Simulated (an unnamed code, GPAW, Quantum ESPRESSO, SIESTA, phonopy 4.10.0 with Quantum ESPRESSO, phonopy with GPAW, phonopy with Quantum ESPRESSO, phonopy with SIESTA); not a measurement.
# AgSnI3 (Pm-3m): frozen phonons in the unit cell, part 2 of 3

Wanted: relaxed cell and Γ modes of AgSnI3 (Pm-3m), from more than one program.

unnamed code; DFT PBEsol, scalar-relativistic, plane waves, PAW (first level; the others are named where they enter).

So far, highest optical zone-centre mode (no LO-TO term) (cm⁻¹): step 5 (linear response in the unnamed code) 109.

The structure was built from a prototype and need not be the compound's stable phase.

## 6. Forces on displaced atoms, Quantum ESPRESSO PBEsol

At the zone centre all cells move alike, so single atoms of the unit cell are moved, by 0.02 Å along the few directions that symmetry leaves unlike. Plane waves with PseudoDojo NC potentials: the basis doesn't move with the atoms and converges with the cutoff.

This step: DFT PBEsol, scalar-relativistic, plane waves, PseudoDojo norm-conserving pseudopotentials (Quantum ESPRESSO 7.5).

forces.py

```python
import os
import numpy as np
from ase.io import read, write
from ase.calculators.espresso import Espresso, EspressoProfile
from glob import glob

def calculator(label):
    return Espresso(profile=EspressoProfile(command='mpirun -n 2 pw.x -nk 2', pseudo_dir=os.path.abspath('pseudo')), directory=label,
                    pseudopotentials={'Ag': 'Ag.upf', 'Sn': 'Sn.upf', 'I': 'I.upf'}, kpts=(6, 6, 6),
                    input_data=dict(ecutwfc=74.0, ecutrho=296.0, occupations='smearing', smearing='fd', degauss=0.00735, conv_thr=1e-10,
                                    mixing_beta=0.7, electron_maxstep=200, tprnfor=True, tstress=False))

forces = []
for name in sorted(glob('POSCAR-*')):
    atoms = read(name, format='vasp')
    atoms.calc = calculator(name.replace('POSCAR', 'disp'))
    forces.append(atoms.get_forces())
    print(name, 'energy', round(atoms.get_potential_energy(), 6), 'eV  largest force', round(float(abs(forces[-1]).max()), 5), 'eV/A', flush=True)
np.save('forces.npy', np.array(forces))
```

POSCAR

```
Ag Sn I 
 1.0000000000000000
     5.9428606845000003    0.0000000000000000    0.0000000000000000
     0.0000000000000000    5.9428606845000003    0.0000000000000000
     0.0000000000000000    0.0000000000000000    5.9428606845000003
 Ag  Sn  I  
   1   1   3
Direct
  0.0000000000000000  0.0000000000000000  0.0000000000000000
  0.5000000000000000  0.5000000000000000  0.5000000000000000
  0.5000000000000000  0.5000000000000000  0.0000000000000000
  0.5000000000000000  0.0000000000000000  0.5000000000000000
  0.0000000000000000  0.5000000000000000  0.5000000000000000
```

displace.py

```python
import phonopy
from phonopy.interface.calculator import read_crystal_structure, write_supercells_with_displacements

cell, info = read_crystal_structure('POSCAR', interface_mode='vasp')
ph = phonopy.Phonopy(cell, supercell_matrix=[1, 1, 1], primitive_matrix='P')
ph.generate_displacements(distance=0.02)
write_supercells_with_displacements('vasp', ph.supercell, ph.supercells_with_displacements)
ph.save('phonopy_disp.yaml')
print(len(ph.supercells_with_displacements), 'displaced supercells of', len(ph.supercell), 'atoms')
```

Run with:

```
> python displace.py
> python forces.py
```

What it wrote:

```text
POSCAR-001 energy -7411.174991 eV  largest force 0.01971 eV/A
POSCAR-002 energy -7411.17445 eV  largest force 0.0475 eV/A
POSCAR-003 energy -7411.174428 eV  largest force 0.05399 eV/A
```

The largest force components lie between 0.020 and 0.054 eV/Å.

## 7. From forces to phonons, Quantum ESPRESSO PBEsol

Forces over shifts give the constants, symmetry fills in the rest, and the drift of the forces is removed so that the acoustic modes vanish at Γ.

phonons.py

```python
import numpy as np
import phonopy

ph = phonopy.load('phonopy_disp.yaml', produce_fc=False, is_nac=False)
f = np.load('forces.npy')
ph.forces = f - f.mean(axis=1, keepdims=True)
ph.produce_force_constants()
ph.symmetrize_force_constants()
ph.run_qpoints([[0, 0, 0]])
print('THz', np.round(ph.qpoints.frequencies[0], 3))
ph.set_irreps([0, 0, 0], degeneracy_tolerance=0.05)
ph.show_irreps()
```

Run with:

```
> python phonons.py
```

What it wrote:

```text
THz [-1.74  -1.74  -1.74  -0.718 -0.718 -0.718 -0.    -0.     0.     0.785
  0.785  0.785  3.318  3.318  3.318]

-------------------------------
  Irreducible representations
-------------------------------
q-point: [0. 0. 0.]
Point group: m-3m
Point group at q-point: m-3m

Original rotation matrices:

     1         2         3         4         5         6
 --------  --------  --------  --------  --------  --------
  1  0  0  -1  0  0   0 -1  0   0  1  0  -1  0  0   1  0  0
  0  1  0   0 -1  0   1  0  0  -1  0  0   0 -1  0   0  1  0
  0  0  1   0  0 -1   0  0  1   0  0 -1   0  0  1   0  0 -1

     7         8         9        10        11        12
 --------  --------  --------  --------  --------  --------
  0  1  0   0 -1  0   1  0  0  -1  0  0   0 -1  0   0  1  0
 -1  0  0   1  0  0   0 -1  0   0  1  0  -1  0  0   1  0  0
  0  0  1   0  0 -1   0  0 -1   0  0  1   0  0 -1   0  0  1

    13        14        15        16        17        18
 --------  --------  --------  --------  --------  --------
 -1  0  0   1  0  0   0  1  0   0 -1  0   0  0  1   0  0 -1
  0  1  0   0 -1  0   1  0  0  -1  0  0   1  0  0  -1  0  0
  0  0 -1   0  0  1   0  0 -1   0  0  1   0  1  0   0 -1  0

    19        20        21        22        23        24
 --------  --------  --------  --------  --------  --------
  0  0  1   0  0 -1   0  0  1   0  0 -1   0  0  1   0  0 -1
  0 -1  0   0  1  0  -1  0  0   1  0  0   0  1  0   0 -1  0
  1  0  0  -1  0  0   0 -1  0   0  1  0  -1  0  0   1  0  0

    25        26        27        28        29        30
 --------  --------  --------  --------  --------  --------
  0  0 -1   0  0  1   0  0 -1   0  0  1   0  0 -1   0  0  1
  1  0  0  -1  0  0   0 -1  0   0  1  0  -1  0  0   1  0  0
  0 -1  0   0  1  0  -1  0  0   1  0  0   0  1  0   0 -1  0

    31        32        33        34        35        36
 --------  --------  --------  --------  --------  --------
  0  0 -1   0  0  1   0  1  0   0 -1  0   1  0  0  -1  0  0
[...]
37        38        39        40        41        42
 --------  --------  --------  --------  --------  --------
[...]
43        44        45        46        47        48
 --------  --------  --------  --------  --------  --------
[...]
Transformation matrix:

 1.000  0.000  0.000
 0.000  1.000  0.000
 0.000  0.000  1.000

Rotation matrices after transformation matrix:

     E         i        C4        S4       C4^2       sgh
 --------  --------  --------  --------  --------  --------
[...]
C4        S4       C4^2       sgh       C2        sgd
 --------  --------  --------  --------  --------  --------
[...]
C4^2       sgh       C2        sgd       C3        S6
 --------  --------  --------  --------  --------  --------
[...]
C2        sgd       C3        S6        C4        S4
 --------  --------  --------  --------  --------  --------
[...]
C3        S6        C2        sgd       C3        S6
 --------  --------  --------  --------  --------  --------
[...]
C4        S4        C3        S6        C4        S4
 --------  --------  --------  --------  --------  --------
[...]
0  1  0   0 -1  0   0  0  1   0  0 -1   0  0  1   0  0 -1
  1  0  0  -1  0  0   1  0  0  -1  0  0   0 -1  0   0  1  0

    C3        S6        C2        sgd       C3        S6
 --------  --------  --------  --------  --------  --------
  0 -1  0   0  1  0  -1  0  0   1  0  0   0 -1  0   0  1  0
  0  0  1   0  0 -1   0  0  1   0  0 -1   0  0 -1   0  0  1
 -1  0  0   1  0  0   0  1  0   0 -1  0   1  0  0  -1  0  0

    C2        sgd       C3        S6        C4        S4
 --------  --------  --------  --------  --------  --------
 -1  0  0   1  0  0   0  1  0   0 -1  0   1  0  0  -1  0  0
  0  0 -1   0  0  1   0  0 -1   0  0  1   0  0 -1   0  0  1
  0 -1  0   0  1  0  -1  0  0   1  0  0   0  1  0   0 -1  0

Character table:

  1 (  -1.740): T1u
    ( 3,   0.0) ( 3, 180.0) ( 1,   0.0) ( 1, 180.0) ( 1, 180.0) ( 1,   0.0)
    ( 1,   0.0) ( 1, 180.0) ( 1, 180.0) ( 1,   0.0) ( 1, 180.0) ( 1,   0.0)
    ( 1, 180.0) ( 1,   0.0) ( 1, 180.0) ( 1,   0.0) ( 0,   0.0) ( 0,   0.0)
    ( 1, 180.0) ( 1,   0.0) ( 0,   0.0) ( 0,   0.0) ( 1,   0.0) ( 1, 180.0)
    ( 0,   0.0) ( 0,   0.0) ( 1, 180.0) ( 1,   0.0) ( 0,   0.0) ( 0,   0.0)
    ( 1,   0.0) ( 1, 180.0) ( 0,   0.0) ( 0,   0.0) ( 1,   0.0) ( 1, 180.0)
    ( 0,   0.0) ( 0,   0.0) ( 1, 180.0) ( 1,   0.0) ( 0,   0.0) ( 0,   0.0)
    ( 1, 180.0) ( 1,   0.0) ( 0,   0.0) ( 0,   0.0) ( 1,   0.0) ( 1, 180.0)

  4 (  -0.718): T2u
    ( 3,   0.0) ( 3, 180.0) ( 1, 180.0) ( 1,   0.0) ( 1, 180.0) ( 1,   0.0)
    ( 1, 180.0) ( 1,   0.0) ( 1, 180.0) ( 1,   0.0) ( 1,   0.0) ( 1, 180.0)
    ( 1, 180.0) ( 1,   0.0) ( 1,   0.0) ( 1, 180.0) ( 0,   0.0) ( 0,   0.0)
    ( 1,   0.0) ( 1, 180.0) ( 0,   0.0) ( 0,   0.0) ( 1, 180.0) ( 1,   0.0)
    ( 0,   0.0) ( 0,   0.0) ( 1,   0.0) ( 1, 180.0) ( 0,   0.0) ( 0,   0.0)
    ( 1, 180.0) ( 1,   0.0) ( 0,   0.0) ( 0,   0.0) ( 1, 180.0) ( 1,   0.0)
    ( 0,   0.0) ( 0,   0.0) ( 1,   0.0) ( 1, 180.0) ( 0,   0.0) ( 0,   0.0)
    ( 1,   0.0) ( 1, 180.0) ( 0,   0.0) ( 0,   0.0) ( 1, 180.0) ( 1,   0.0)

  7 (  -0.000): T1u
[...]
10 (   0.785): T1u
[...]
13 (   3.318): T1u
    ( 3,   0.0) ( 3, 180.0) ( 1,   0.0) ( 1, 180.0) ( 1, 180.0) ( 1,   0.0)
    ( 1,   0.0) ( 1, 180.0) ( 1, 180.0) ( 1,   0.0) ( 1, 180.0) ( 1,   0.0)
    ( 1, 180.0) ( 1,   0.0) ( 1, 180.0) ( 1,   0.0) ( 0,   0.0) ( 0,   0.0)
    ( 1, 180.0) ( 1,   0.0) ( 0,   0.0) ( 0,   0.0) ( 1,   0.0) ( 1, 180.0)
    ( 0,   0.0) ( 0,   0.0) ( 1, 180.0) ( 1,   0.0) ( 0,   0.0) ( 0,   0.0)
    ( 1,   0.0) ( 1, 180.0) ( 0,   0.0) ( 0,   0.0) ( 1,   0.0) ( 1, 180.0)
    ( 0,   0.0) ( 0,   0.0) ( 1, 180.0) ( 1,   0.0) ( 0,   0.0) ( 0,   0.0)
    ( 1, 180.0) ( 1,   0.0) ( 0,   0.0) ( 0,   0.0) ( 1,   0.0) ( 1, 180.0)
```

Worked out from the results:

```yaml
highest_optical_zone_centre_mode_no_lo_to_term: 110.7 cm⁻¹
lowest_optical_zone_centre_mode: -58.02 cm⁻¹
```

No LO-TO term; unit eigenvectors of the mass-weighted matrix. The modes at Γ (shares of kinetic energy by element, %) (negative means imaginary):

```tsv
mode	frequency (cm⁻¹)	symmetry	Ag %	Sn %	I %
1	-58.0	T1u	75	0	25
2	-58.0	T1u	75	0	25
3	-58.0	T1u	75	0	25
4	-23.9	T2u	0	0	100
5	-23.9	T2u	0	0	100
6	-23.9	T2u	0	0	100
7	0.0	T1u	18	20	63
8	0.0	T1u	18	20	63
9	0.0	T1u	18	20	63
10	26.2	T1u	7	51	42
11	26.2	T1u	7	51	42
12	26.2	T1u	7	51	42
13	110.7	T1u	0	29	71
14	110.7	T1u	0	29	71
15	110.7	T1u	0	29	71
```

The highest optical mode goes from 108.6 cm⁻¹ in the first level to 110.7 cm⁻¹ in the same cell.

## 8. Side by side: unnamed-code PBEsol and Quantum ESPRESSO PBEsol PseudoDojo 74

Modes are matched by rank at each shared wavevector, so modes of unlike symmetry can be paired where their order differs.

Worked out from the results:

* root-mean-square difference: 1.14 cm⁻¹
* largest difference: 2.07 cm⁻¹

Mode numbers are those of the first run; the acoustic modes at Γ are left out. Frequencies side by side, by row:

```tsv
q (reciprocal lattice)	mode	unnamed-code PBEsol (cm⁻¹)	Quantum ESPRESSO PBEsol PseudoDojo 74 (cm⁻¹)
0 0 0	1	-57.96	-58.02
0 0 0	2	-57.96	-58.02
0 0 0	3	-57.96	-58.02
0 0 0	4	-23.22	-23.94
0 0 0	5	-23.22	-23.94
0 0 0	6	-23.22	-23.94
0 0 0	10	26.84	26.18
0 0 0	11	26.84	26.18
0 0 0	12	26.84	26.18
0 0 0	13	108.6	110.7
0 0 0	14	108.6	110.7
0 0 0	15	108.6	110.7
```

The largest difference on the solved modes is 2.1 cm⁻¹, 1.9 % of the first level's highest frequency.

## 9. Displaced cells, GPAW LDA

Plane waves don't move with the atoms and converge with the cutoff; the PAW setups add fixed atomic parts.

This step: DFT LDA, scalar-relativistic, plane waves, GPAW PAW setups (GPAW 26.7.0).

forces.py

```python
import os
import numpy as np
from ase.io import read, write
from gpaw import GPAW, PW, FermiDirac
from glob import glob
from ase.parallel import parprint, world

def calculator(label):
    return GPAW(mode=PW(500), xc='LDA', kpts={'size': (6, 6, 6), 'gamma': True}, occupations=FermiDirac(0.1),
                convergence={'forces': 1e-4, 'density': 1e-7}, maxiter=200, txt=label + '.txt')

forces = []
for name in sorted(glob('POSCAR-*')):
    atoms = read(name, format='vasp')
    atoms.calc = calculator(name.replace('POSCAR', 'disp'))
    forces.append(atoms.get_forces())
    parprint(name, 'energy', round(atoms.get_potential_energy(), 6), 'eV  largest force', round(float(abs(forces[-1]).max()), 5), 'eV/A', flush=True)
if world.rank == 0:
    np.save('forces.npy', np.array(forces))
```

POSCAR is that of step 6.

displace.py is that of step 6.

Run with:

```
> python displace.py
> mpirun -n 2 gpaw python forces.py
```

What it wrote:

```text
POSCAR-001 energy -13.421675 eV  largest force 0.02166 eV/A
POSCAR-002 energy -13.421169 eV  largest force 0.03873 eV/A
POSCAR-003 energy -13.421138 eV  largest force 0.04686 eV/A
```

The largest force components lie between 0.022 and 0.047 eV/Å.

(Part 2 of 3 ends here.)

[Host names and launcher messages were left out of these logs when they were recorded.]

[Logs are printed without paths, hosts, clocks, repeated set-up lines and the standing remarks that a program may print on its own settings, such as how far it seeks lower states.]

[Hosts, paths, dates, database ids (printed as entryN), source tags and the programs' standing remarks are cut or masked in the printed files.]
